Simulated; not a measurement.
# Metal on semiconductor: SiC/Be2C/NbN, part 2 of 5

Is SiC/Be2C/NbN a contact for electrons or for holes? The semiconductor is SiC zinc blende(111), undoped, with its far face capped by hydrogen, and the metal is NbN rock salt(111), with Be2C fluorite(111) between them (whole trilayers). After relaxation the nearest pair at the metal is N–Be at 1.71 Å, along the normal. The common net has a side of 3.097 Å, which strains the semiconductor by +0.0 %, the layer between by +1.1 % and the metal by -0.9 %, against typed lattice constants near PBE's. The first steps treat the bulk crystals alone.

PBE DFT, plane waves, PAW files (the session's first sound run).

So far. Step 2 (Layer spacing of the electrode, electrode SiC zinc …): Little changed from the start: no atom moved by 0.005 Å and no cell edge by 0.1 %.

### Step 4. Relaxation

System of this step: SiC/Be2C/NbN. The cell holds 21 atoms: 6 C, 3 Si, 6 Be, 3 N, 2 Nb and 1 H. Cell: a = 3.097 Å, b = 3.097 Å, c = 35.885 Å, α = 90.0°, β = 90.0°, γ = 120.0°. Vacuum lies along c.

The bonds at the contact set its dipole, and with it the barrier heights, so the interface is relaxed first in a short slab. The dipole correction removes the field between the unlike outer faces.

Input file input.yaml:

```yaml
crystal:
  lattice:
    - [3.097, 0.0, 0.0]
    - [-1.5485, 2.6820806755, 0.0]
    - [0.0, 0.0, 35.8846609104]
  atoms:
    - { symbol: C, position: [0.0, 0.0, 0.2229364803] }
    - { symbol: Si, position: [0.33333333, 0.66666667, 0.2405545036] }
    - { symbol: C, position: [0.33333333, 0.66666667, 0.2934085735] }
    - { symbol: Si, position: [0.66666667, 0.33333333, 0.3110265967] }
    - { symbol: C, position: [0.66666667, 0.33333333, 0.3638806666] }
    - { symbol: Si, position: [0.0, 0.0, 0.3814986899] }
    - { symbol: Be, position: [0.33333333, 0.66666667, 0.4132385699] }
    - { symbol: C, position: [0.66666667, 0.33333333, 0.4305147008] }
    - { symbol: Be, position: [0.0, 0.0, 0.4477908317] }
    - { symbol: Be, position: [0.66666667, 0.33333333, 0.4823430934] }
    - { symbol: C, position: [0.0, 0.0, 0.4996192243] }
    - { symbol: Be, position: [0.33333333, 0.66666667, 0.5168953552] }
    - { symbol: Be, position: [0.0, 0.0, 0.5514476169] }
    - { symbol: C, position: [0.33333333, 0.66666667, 0.5687237478] }
    - { symbol: Be, position: [0.66666667, 0.33333333, 0.5859998787] }
    - { symbol: "N", position: [0.66666667, 0.33333333, 0.633931222] }
    - { symbol: Nb, position: [0.0, 0.0, 0.6697142964] }
    - { symbol: "N", position: [0.33333333, 0.66666667, 0.7054973708] }
    - { symbol: Nb, position: [0.66666667, 0.33333333, 0.7412804453] }
    - { symbol: "N", position: [0.0, 0.0, 0.7770635197] }
    - { symbol: H, position: [0.0, 0.0, 0.1922827143] }
kpoints:
  mp_grid: { grid: [8, 8, 1] }
scf:
  occupations: { method: fermi_dirac, width: 0.1 }
  max_iter: 150
hamiltonian:
  xc: pbe
efield:
  axis: 3
  dipole_correction: true
relax:
  f_tol: 0.04
  max_steps: 60
output:
  forces: true
```

Launch:

```bash
> dft run input.yaml --threads 4 --pin off --max-ram 16384MiB --backend cpu --events-out ev --progress --plain --runs-dir out
```

Numbers of over 12 decimals in the logs are rounded to 6 here.

Log:

```text
[...]
Crystal: 21 atoms, lattice volume = 298.072 Å³
Basis set: ecut = 420 eV, 5795 PW (Γ), exchange–correlation on 48×48×480 points (8 copies of the dense FFT grid, shifted against one another)
Bands: 66, of which v1, the nominal top of the filled ones, is band 45 counted from 1 (44 counted from 0)
Symmetry: 6 space group operations
[...]
k-points: 10 of 64 (time reversal used)
[...]
SCF iter   1: F=—  HF=-14242.446546 eV  |F-HF|=—  |Δ(HF+E_count)|=         —  Δρ=9.33e-3  dr2=6.93e0  ethr=1.77e-3  p=-0.220 e·Å  D=-1.33e-1 V/Å  ΔV_dip=4.79 eV  dr2_dipole=2.25e0  V_vac-E_F(+/−)=7.17/2.39 eV  ⟨swp⟩=11.6  Hψ=4277  notcnv=0  defer=46
efield: sawtooth ramp at fractional position 0.9347 (placed from the atoms, in the widest stretch of the axis that holds none; the zero of the levels goes with the place), width 0.1000; the density the first Hamiltonian is built on has a dipole p = -0.220 e·Å; the dipole correction subtracts the counter field D = -1.33e-1 V/Å, which shifts the + side's vacuum level by +4.79 eV against the − side's; the planar-averaged density in the ramp window peaks in size at 6.0e-5 e/Å³
[...]
SCF iter   2: F=—  HF=-14242.412113 eV  |F-HF|=—  |Δ(HF+E_count)|=   3.44e-2  Δρ=9.26e-3  dr2=2.41e0  ethr=1.77e-3  p=-0.113 e·Å  D=-6.85e-2 V/Å  ΔV_dip=2.46 eV  dr2_dipole=1.03e0  V_vac-E_F(+/−)=7.57/5.11 eV  ⟨swp⟩=3.6  Hψ=1108  notcnv=0  defer=72
[...]
SCF iter  10: F=-14242.233429 eV  HF=-14242.233430 eV  |F-HF|=1.48e-6  |Δ(HF+E_count)|=   2.75e-5  Δρ=3.09e-5  dr2=3.86e-6  ethr=4.44e-8  p=-0.190 e·Å  D=-1.15e-1 V/Å  ΔV_dip=4.13 eV  dr2_dipole=3.08e-7  V_vac-E_F(+/−)=7.46/3.33 eV  ⟨swp⟩=4.8  Hψ=2790  notcnv=0
SCF 1 converged in 10 iterations: F = -14242.233429 eV  dr2 = 3.86e-6
[...]
relax step   1: F+E_penalty+E_count = -14242.23342875 eV  Δ(F+E_penalty+E_count) = +0.000e0 eV  max|allowed force component| = 4.901e0 eV/Å  Δτ_max = 0.0000 Å  (10 SCF iters, dr2 threshold 4.00e-5 eV, accepted)
[...]
SCF iter   1: F=—  HF=-14245.368977 eV  |F-HF|=—  |Δ(HF+E_count)|=         —  Δρ=1.87e-2  dr2=7.28e0  ethr=3.10e-3  p=-0.190 e·Å  D=-1.15e-1 V/Å  ΔV_dip=4.13 eV  dr2_dipole=3.85e0  V_vac-E_F(+/−)=7.37/3.24 eV  ⟨swp⟩=5.3  Hψ=2260  notcnv=0  defer=51
efield: sawtooth ramp at fractional position 0.9347 (handed on by an earlier solve), width 0.1000; the density the first Hamiltonian is built on has a dipole p = -0.190 e·Å; the dipole correction subtracts the counter field D = -1.15e-1 V/Å, which shifts the + side's vacuum level by +4.13 eV against the − side's; the planar-averaged density in the ramp window peaks in size at 5.8e-7 e/Å³
[...]
SCF iter   2: F=—  HF=-14245.032111 eV  |F-HF|=—  |Δ(HF+E_count)|=   3.37e-1  Δρ=9.64e-3  dr2=4.85e-1  ethr=3.10e-3  p=-0.138 e·Å  D=-8.37e-2 V/Å  ΔV_dip=3.00 eV  dr2_dipole=1.55e-1  V_vac-E_F(+/−)=5.73/2.73 eV  ⟨swp⟩=2.9  Hψ=1271  notcnv=0  defer=74
[...]
SCF iter   7: F=-14244.963975 eV  HF=-14244.963985 eV  |F-HF|=1.05e-5  |Δ(HF+E_count)|=   5.92e-6  Δρ=5.41e-5  dr2=1.40e-5  ethr=1.11e-7  p=-0.131 e·Å  D=-7.97e-2 V/Å  ΔV_dip=2.86 eV  dr2_dipole=7.08e-7  V_vac-E_F(+/−)=6.02/3.16 eV  ⟨swp⟩=3.8  Hψ=2514  notcnv=0
SCF 2 converged in 7 iterations: F = -14244.963975 eV  dr2 = 1.40e-5
relax step   2: F+E_penalty+E_count = -14244.96397479 eV  Δ(F+E_penalty+E_count) = -2.731e0 eV  max|allowed force component| = 3.376e0 eV/Å  Δτ_max = 0.1988 Å  (7 SCF iters, dr2 threshold 1.00e-4 eV, accepted)
[...]
SCF iter   7: F=-14246.252405 eV  HF=-14246.252470 eV  |F-HF|=6.49e-5  |Δ(HF+E_count)|=   3.40e-5  Δρ=6.95e-5  dr2=6.68e-5  ethr=1.11e-7  p=-0.109 e·Å  D=-6.61e-2 V/Å  ΔV_dip=2.37 eV  dr2_dipole=7.08e-6  V_vac-E_F(+/−)=5.59/3.22 eV  ⟨swp⟩=4.0  Hψ=2653  notcnv=0
SCF 3 converged in 7 iterations: F = -14246.252405 eV  dr2 = 6.68e-5
[...]
relax step   3: F+E_penalty+E_count = -14246.25240482 eV  Δ(F+E_penalty+E_count) = -1.288e0 eV  max|allowed force component| = 1.400e0 eV/Å  Δτ_max = 0.1946 Å  (7 SCF iters, dr2 threshold 1.00e-4 eV, accepted)
[...]
relax step   4: F+E_penalty+E_count = -14246.77163455 eV  Δ(F+E_penalty+E_count) = -5.192e-1 eV  max|allowed force component| = 6.293e-1 eV/Å  Δτ_max = 0.1977 Å  (7 SCF iters, dr2 threshold 1.00e-4 eV, accepted)
[...]
relax step   5: F+E_penalty+E_count = -14247.01386552 eV  Δ(F+E_penalty+E_count) = -2.422e-1 eV  max|allowed force component| = 3.020e-1 eV/Å  Δτ_max = 0.2000 Å  (6 SCF iters, dr2 threshold 6.81e-5 eV, accepted)
[...]
relax step   6: F+E_penalty+E_count = -14247.12377012 eV  Δ(F+E_penalty+E_count) = -1.099e-1 eV  max|allowed force component| = 1.231e-1 eV/Å  Δτ_max = 0.2000 Å  (7 SCF iters, dr2 threshold 1.84e-5 eV, accepted)
[...]
relax step   7: F+E_penalty+E_count = -14247.13411260 eV  Δ(F+E_penalty+E_count) = -1.034e-2 eV  max|allowed force component| = 1.456e-1 eV/Å  Δτ_max = 0.0917 Å  (8 SCF iters, dr2 threshold 2.51e-6 eV, accepted)
[...]
relax step   8: F+E_penalty+E_count = -14247.13593628 eV  Δ(F+E_penalty+E_count) = -1.824e-3 eV  max|allowed force component| = 1.183e-2 eV/Å  Δτ_max = 0.0159 Å  (7 SCF iters, dr2 threshold 3.52e-6 eV, accepted)
[...]
SCF iter   3: F=-14247.135936 eV  HF=-14247.135936 eV  |F-HF|=4.10e-8  |Δ(HF+E_count)|=   2.49e-8  Δρ=2.43e-6  dr2=5.01e-8  ethr=1.11e-10  p=-0.119 e·Å  D=-7.23e-2 V/Å  ΔV_dip=2.59 eV  dr2_dipole=9.94e-9  V_vac-E_F(+/−)=5.69/3.10 eV  ⟨swp⟩=4.0  Hψ=2523  notcnv=0
SCF 9 converged in 3 iterations: F = -14247.135936 eV  dr2 = 5.01e-8
relax step   9: F+E_penalty+E_count = -14247.13593643 eV  Δ(F+E_penalty+E_count) = -1.544e-7 eV  max|allowed force component| = 1.180e-2 eV/Å  Δτ_max = 0.0000 Å  (3 SCF iters, accepted)
SCF converged after 3 iterations
Free energy (F): -14247.135936 eV
[...]
Internal energy: -14246.993365 eV  (E = F + TS)
E sigma→0 (E₀):  -14247.064651 eV
Entropy (-TS):   -0.142571 eV (-6.789 meV/atom)
Fermi energy:    5.244687 eV
Dipole field:    D = -0.072418 V/Å  (p = -0.119291 e·Å, saw-weighted, corrected)
Work function:   Φ+ = 5.6935 eV   Φ− = 3.0948 eV
Levels:          The Fermi level and band energies are counted from a zero that moves with the ramp; work functions are not
[...]
--- Forces (eV/Å), atoms counted from 1 ---
  atom   1  C     -0.00000000     0.00000000     0.00027229
  atom   2  Si     0.00000000    -0.00000000     0.00009118
  atom   3  C     -0.00000000     0.00000000    -0.00093353
  atom   4  Si     0.00000000    -0.00000000    -0.00464515
  atom   5  C     -0.00000000     0.00000000     0.01180361
  atom   6  Si     0.00000000    -0.00000000    -0.00837387
  atom   7  Be    -0.00000000     0.00000000     0.00582797
  atom   8  C      0.00000000    -0.00000000    -0.00087641
  atom   9  Be     0.00000000    -0.00000000     0.00470212
  atom  10  Be    -0.00000000     0.00000000    -0.01063140
  atom  11  C     -0.00000000     0.00000000     0.00527621
  atom  12  Be     0.00000000    -0.00000000    -0.00684544
  atom  13  Be    -0.00000000     0.00000000     0.00397873
  atom  14  C     -0.00000000     0.00000000     0.00331111
  atom  15  Be    -0.00000000    -0.00000000    -0.00865890
  atom  16  N      0.00000000    -0.00000000     0.00504174
  atom  17  Nb     0.00000000    -0.00000000     0.00183728
  atom  18  N     -0.00000000     0.00000000     0.00003066
  atom  19  Nb    -0.00000000     0.00000000    -0.00184568
  atom  20  N     -0.00000000     0.00000000     0.00081853
  atom  21  H      0.00000000    -0.00000000    -0.00004760
  max |Σ_I F_I| component: 1.33e-4 eV/Å
--- Relaxed structure (9 steps of the walk, 9 accepted, 0 SCFs on fresh bases) ---
  F+E_penalty+E_count = -14247.13593643 eV   max|allowed force component| = 1.180e-2 eV/Å
  atoms:
    - { symbol: C, position: [-2.127678725968997e-18, -3.1720657842740477e-17, 0.200995] }
    - { symbol: Si, position: [0.333333, 0.666667, 0.217610] }
    - { symbol: C, position: [0.333333, 0.666667, 0.270484] }
    - { symbol: Si, position: [0.666667, 0.333333, 0.288108] }
    - { symbol: C, position: [0.666667, 0.333333, 0.341193] }
    - { symbol: Si, position: [-3.4749457925706094e-18, -3.1720657842740495e-17, 0.358510] }
    - { symbol: Be, position: [0.333333, 0.666667, 0.424657] }
    - { symbol: C, position: [0.666667, 0.333333, 0.440056] }
    - { symbol: Be, position: [3.800760947910945e-17, -3.1720657842740514e-17, 0.457049] }
    - { symbol: Be, position: [0.666667, 0.333333, 0.494216] }
    - { symbol: C, position: [3.9035838732236004e-17, -3.1720657842740495e-17, 0.509676] }
    - { symbol: Be, position: [0.333333, 0.666667, 0.529016] }
    - { symbol: Be, position: [4.462851842889681e-17, -3.172065784274032e-17, 0.565852] }
    - { symbol: C, position: [0.333333, 0.666667, 0.579490] }
    - { symbol: Be, position: [0.666667, 0.333333, 0.601659] }
    - { symbol: N, position: [0.666667, 0.333333, 0.649444] }
    - { symbol: Nb, position: [3.893831443111411e-17, -3.172065784274129e-17, 0.679696] }
    - { symbol: N, position: [0.333333, 0.666667, 0.716518] }
    - { symbol: Nb, position: [0.666667, 0.333333, 0.754895] }
    - { symbol: N, position: [3.032327324790673e-17, -3.1720657842741685e-17, 0.780348] }
    - { symbol: H, position: [-2.3390885661588247e-18, -3.172065784274048e-17, 0.170177] }
```

It took 28 s on 4 threads of Intel Xeon Platinum 8375C at 2.90GHz (Ice Lake), shared host; peak memory 0.91 GiB; 1.7 min of CPU time.

Step by step:

| step | energy less that of the first step (eV) | largest force component (eV/Å) |
| --- | --- | --- |
| 1 | 0.0000 | 4.9013 |
| 2 | -2.7305 | 3.3762 |
| 3 | -4.0190 | 1.3999 |
| 4 | -4.5382 | 0.6293 |
| 5 | -4.7804 | 0.3020 |
| 6 | -4.8903 | 0.1231 |
| 7 | -4.9007 | 0.1456 |
| 8 | -4.9025 | 0.0118 |
| 9 | -4.9025 | 0.0118 |

The run keeps the 6 symmetry operations that it works with, so distortions that break them were not tested.

The atoms that moved most (Å):

| atom | dx | dy | dz | length |
| --- | --- | --- | --- | --- |
| Si6 | 0.000 | 0.000 | -0.825 | 0.825 |
| Si2 | 0.000 | 0.000 | -0.823 | 0.823 |
| C3 | 0.000 | 0.000 | -0.823 | 0.823 |
| Si4 | 0.000 | 0.000 | -0.822 | 0.822 |
| C5 | 0.000 | 0.000 | -0.814 | 0.814 |
| H21 | 0.000 | 0.000 | -0.793 | 0.793 |
| C1 | 0.000 | 0.000 | -0.787 | 0.787 |
| Be15 | 0.000 | 0.000 | 0.562 | 0.562 |

Numbers from this step:

```yaml
free_energy: -14247.1359 eV
fermi_energy: 5.245 eV
work_function_upper_face: 5.693 eV
work_function_lower_face: 3.095 eV
dipole_moment: -0.1193 e·Å
dipole_field: -0.07242 V/Å
```

The largest force component on a free atom ends at 0.012 eV/Å. The work functions of the outer faces are 3.09 and 5.69 eV.

(Continued in part 3 of 5.)

[Logs are printed without paths, hosts, clocks, repeated set-up lines and the standing remarks that a program may print on its own settings, such as how far it seeks lower states.]

[Hosts, paths, dates, database ids (printed as entryN), source tags and the programs' standing remarks are cut or masked in the printed files.]
